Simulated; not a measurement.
```
Current across vacuum gaps: Ir(100) / 4.75 Å vacuum / Ir(100) and others
1.0
     2.71487    0.00000    0.00000
     0.00000    2.71487    0.00000
     0.00000    0.00000   64.82280
Ir
26
Direct
  0.00000 0.00000 0.10799
  0.50000 0.50000 0.13760
  0.00000 0.00000 0.16722
  0.50000 0.50000 0.19683
  0.00000 0.00000 0.22645
  0.50000 0.50000 0.25606
  0.00000 0.00000 0.28567
  0.50000 0.50000 0.31529
  0.00000 0.00000 0.34490
  0.50000 0.50000 0.37452
  0.00000 0.00000 0.40413
  0.50000 0.50000 0.43375
  0.00000 0.00000 0.46336
  0.00000 0.00000 0.53664
  0.50000 0.50000 0.56625
  0.00000 0.00000 0.59587
  0.50000 0.50000 0.62548
  0.00000 0.00000 0.65510
  0.50000 0.50000 0.68471
  0.00000 0.00000 0.71433
  0.50000 0.50000 0.74394
  0.00000 0.00000 0.77355
  0.50000 0.50000 0.80317
  0.00000 0.00000 0.83278
  0.50000 0.50000 0.86240
  0.00000 0.00000 0.89201
# method: plane-wave DFT, LDA, PAW files; density and current solved under bias between two reservoirs (Landauer), atoms on ideal sites; PAW set soft_1
# program: unnamed code
# settings of one run: cutoff 420 eV, 7×7×1 k-mesh, Fermi-Dirac occupations, smearing width 0.1 eV, left face Ir(100), right face Ir(100), gap width 4.75 A, plane to plane, PAW set soft 1
# cost: 3 runs, 14 min in all on 4 threads of Intel Xeon Platinum 8375C at 2.90GHz (Ice Lake), shared host (the runs of this entry)
# notes: The program’s warnings: xc potential rough in thin density. Spin-orbit coupling is left out, which matters for Ir.
# I/V at 0.6 V, gap 3.25 Å: 0.5985 G0 per cell
# I/V at 0.6 V, gap 4.75 Å: 0.1459 G0 per cell
# I/V at 0.6 V, gap 6.5 Å: 0.004319 G0 per cell
# decay constant β over all gaps: 1.53 Å⁻¹
# decay constant β between the two widest gaps: 2.01 Å⁻¹
# apparent barrier ħ²β²/8m from the widest gaps: 3.85 eV
```

[Logs are printed without paths, hosts, clocks, repeated set-up lines and the standing remarks that a program may print on its own settings, such as how far it seeks lower states.]

[Hosts, paths, dates, database ids (printed as entryN), source tags and the programs' standing remarks are cut or masked in the printed files.]
